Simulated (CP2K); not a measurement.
Two runs for the N K edge of dicyanamide. Run A: CP2K XAS_TDP, all-electron GAPW, PBEh(45%), aug-cc-pVTZ, TDA, no relativity. Run B differs in one setting.

First lines with a strength over 0.0015. A:

| atom | energy (eV) | states | strength, one atom |
| --- | --- | --- | --- |
| N1 (bonded to C), 2 alike | 395.47 | 1 | 0.0512 |
|  | 396.06 | 1 | 0.0470 |
|  | 397.71 | 1 | 0.0026 |
|  | 398.55 | 1 | 0.0017 |
|  | 399.03 | 1 | 0.0017 |
| N3 (bonded to 2 C) | 397.74 | 1 | 0.0032 |
|  | 398.66 | 1 | 0.0064 |
|  | 398.82 | 1 | 0.0176 |
|  | 398.90 | 1 | 0.0069 |
|  | 398.97 | 2 | 0.0027 |

B:

| atom | energy (eV) | states | strength, one atom |
| --- | --- | --- | --- |
| N1 (bonded to C), 2 alike | 379.99 | 1 | 0.0073 |
|  | 380.18 | 1 | 0.0077 |
|  | 380.56 | 1 | 0.0076 |
|  | 380.68 | 1 | 0.0107 |
|  | 381.43 | 1 | 0.0039 |
| N3 (bonded to 2 C) | 381.71 | 1 | 0.0048 |
|  | 382.29 | 1 | 0.0043 |
|  | 382.76 | 1 | 0.0037 |
|  | 383.39 | 1 | 0.0037 |
|  | 384.30 | 1 | 0.0026 |

**Question.** Which was it: scalar relativity switched on, GW2X switched on, the functional, the basis?

The functional (functional from PBEh(45%) to PBE; the lines alone don't name the new value). A functional moves all lines by electronvolts and changes their spacings and strengths. Against PBEh(45%) in aug-cc-pVTZ, the leading line moves by -15.48 eV, to 379.99 eV; the strength of N1's goes from 0.0512 to 0.0073, so the two may not be the same state. For N3 the rule picks another line of the list in the two runs, so no shift is given. The next line of N1 over the strength cut lies 0.19 eV higher, against 0.59.

Wall times of the underlying runs (CP2K, core-level spectrum, C2N3, 5 atoms, charge -1, basis aug-cc-pVTZ), all on 2 threads of Arm Neoverse V1, shared host:

| level | wall time |
| --- | --- |
| PBEh(45%), all-electron | 36 s |
| PBE, all-electron | 15 s |

[Hosts, paths, dates, database ids (printed as entryN), source tags and the programs' standing remarks are cut or masked in the printed files.]
